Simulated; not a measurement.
Computed results, one entry a study.

```xyz
3
Lattice="4.201 0.000 0.000 -2.101 3.639 0.000 0.000 0.000 2.617" Properties=species:S:1:pos:R:3 pbc="T T T" subject="Electron–phonon scattering in NiPtW in the AlB2 type" method="DFT LDA, scalar-relativistic, plane waves, PAW; PAW set soft_1" program="unnamed code" settings_of_one_run="cutoff 420 eV, 6×6×9 k-mesh, Methfessel-Paxton occupations, smearing width 0.2 eV, 18×18×20 scattering mesh, 3×3×3 q-mesh, PAW set soft 1" cost="8 runs, 33 min in all on 4 threads of Arm Neoverse V1, shared host (the runs of this entry)" notes="The structure was built from a prototype and need not be the compound’s stable phase. This run has no spin polarisation, although Ni can carry a moment. The program’s warnings: phonon interpolation lacks quadrupole term. The resistivity is not converged: the component that moves most changes by 11 % between the two finest meshes at 300 K. No spin–orbit coupling, which matters for Pt and W. The structure is a hand-built model. In the run quoted no mode is imaginary at the wavevectors of the 3×3×3 mesh; wavevectors off that mesh are interpolated. Only scattering by harmonic phonons counts; impurities, grain boundaries and thermal expansion are left out. The structure was built by hand as an ordered model, and its stability against other phases was not tested." run="LDA, q 3×3×3, k 6×6×9, scattering 18×18×20 (scattering mesh 18×18×20)" coupling_constant_lambda="0.387" log_mean_phonon_energy_omega_log="13.7 meV" states_at_the_fermi_level="0.925 states/eV/spin/cell" resistivity_at_300_k="19.4, 19.4, 7.40 μΩ cm (xx, yy, zz)" drude_plasma_energy="5.07, 5.07, 7.96 eV (xx, yy, zz)" resistivity_times_mean_free_path="10.4, 10.4, 5.09 × 10⁻¹⁶ Ω m² (xx, yy, zz)" hall_coefficient_at_300_k="8.9, 8.9, 48 (field along x, y, z) × 10⁻¹¹ m³/C" change_between_its_two_finest_scattering_meshes="λ 3 %, resistivity at 300 K 11 %" time_of_that_run="17 min"
W     0.000    0.000    0.000
Pt    0.000    2.426    1.308
Ni    2.101    1.213    1.308
```

[Logs are printed without paths, hosts, clocks, repeated set-up lines and the standing remarks that a program may print on its own settings, such as how far it seeks lower states.]

[Hosts, paths, dates, database ids (printed as entryN), source tags and the programs' standing remarks are cut or masked in the printed files.]
